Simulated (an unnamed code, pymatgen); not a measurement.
# Powder pattern of TaAl₄V₂Mo

Space group P4/mmm (no. 123), a = 3.7991 Å, c = 8.1792 Å.

| site | atom | x | y | z |
| --- | --- | --- | --- | --- |
| 1d | Ta | 1/2 | 1/2 | 1/2 |
| 1a | Mo | 0 | 0 | 0 |
| 1b | V | 0 | 0 | 1/2 |
| 1c | V | 1/2 | 1/2 | 0 |
| 4i | Al | 0 | 1/2 | 0.7531 |

The structure is made up (other elements in a known structure type) and was relaxed with DFT (PBEsol) in that symmetry; it need not be stable.

Q: Which lines appear with neutrons of λ = 1.494 Å between 5° and 80°, and how strong are they (lines of intensity 1 or more; isotropic B of 1.15 Å² (Ta), 1.4 Å² (Mo), 1.87 Å² (V) and 1.45 Å² (Al))?

| 2θ (°) | d (Å) | I | hkl |
| --- | --- | --- | --- |
| 25.043 | 3.4455 | 71.8 | 101 |
| 38.865 | 2.2453 | 100.0 | 112 |
| 39.418 | 2.2150 | 28.4 | 103 |
| 42.854 | 2.0448 | 20.4 | 004 |
| 46.314 | 1.8995 | 34.8 | 200 |
| 53.366 | 1.6635 | 30.5 | 211 |
| 59.627 | 1.5025 | 12.2 | 105 |
| 62.404 | 1.4419 | 22.2 | 213 |
| 64.926 | 1.3917 | 34.6 | 204 |
| 67.579 | 1.3432 | 16.0 | 220 |
| 73.298 | 1.2514 | 8.0 | 301 |
| 75.830 | 1.2156 | 25.2 | 116 |
| 78.678 | 1.1784 | 14.0 | 215 |

The strongest lines are 112 at 38.87°, 101 at 25.04° and 200 at 46.31°. Calculated with pymatgen: kinematic powder neutron diffraction, constant wavelength, bound coherent scattering lengths of natural elements, Lorentz factor 1/(sin² θ cos θ), nuclear scattering alone.

Intensity goes as |F|² × multiplicity × Lorentz factor, with F = Σ b exp(−B s²) × Σ exp 2πi(hx + ky + lz) over the elements, s = sin θ/λ (b in fm):

| hkl | s (Å⁻¹) | Ta: b·T × phase sum | Mo: b·T × phase sum | V: b·T × phase sum | Al: b·T × phase sum | abs F | m | L | I |
| --- | --- | --- | --- | --- | --- | --- | --- | --- | --- |
| 112 | 0.223 | 6.53 × (1.00) | 6.26 × (1.00) | -0.35 × (2.00) | 3.21 × (4.00) | 24.9 | 8 | 9.6 | 100.0 |
| 211 | 0.301 | 6.23 × (1.00) | 5.92 × (1.00) | -0.32 × (-2.00) | 3.03 × (0.00) | 12.8 | 16 | 5.6 | 30.5 |
| 220 | 0.372 | 5.89 × (1.00) | 5.53 × (1.00) | -0.30 × (2.00) | 2.82 × (4.00) | 22.1 | 4 | 3.9 | 16.0 |

For 112, |F| is 95 % of what all atoms in phase would give; for 211 it is 51 %.

Measured cost of the runs behind these results (TaAl4V2Mo), all on 4 threads of Arm Neoverse V1, shared host:

| program | run | level | atoms | k-mesh | cutoff | wall time |
| --- | --- | --- | --- | --- | --- | --- |
| pymatgen | neutron powder pattern | – | – | – | – | 1.4 s |
| unnamed code | cell relaxation | PBEsol, spin-polarised | 8 | 7×7×3 | 420 eV | 30 s |

[A formula made up here can match a known compound.]
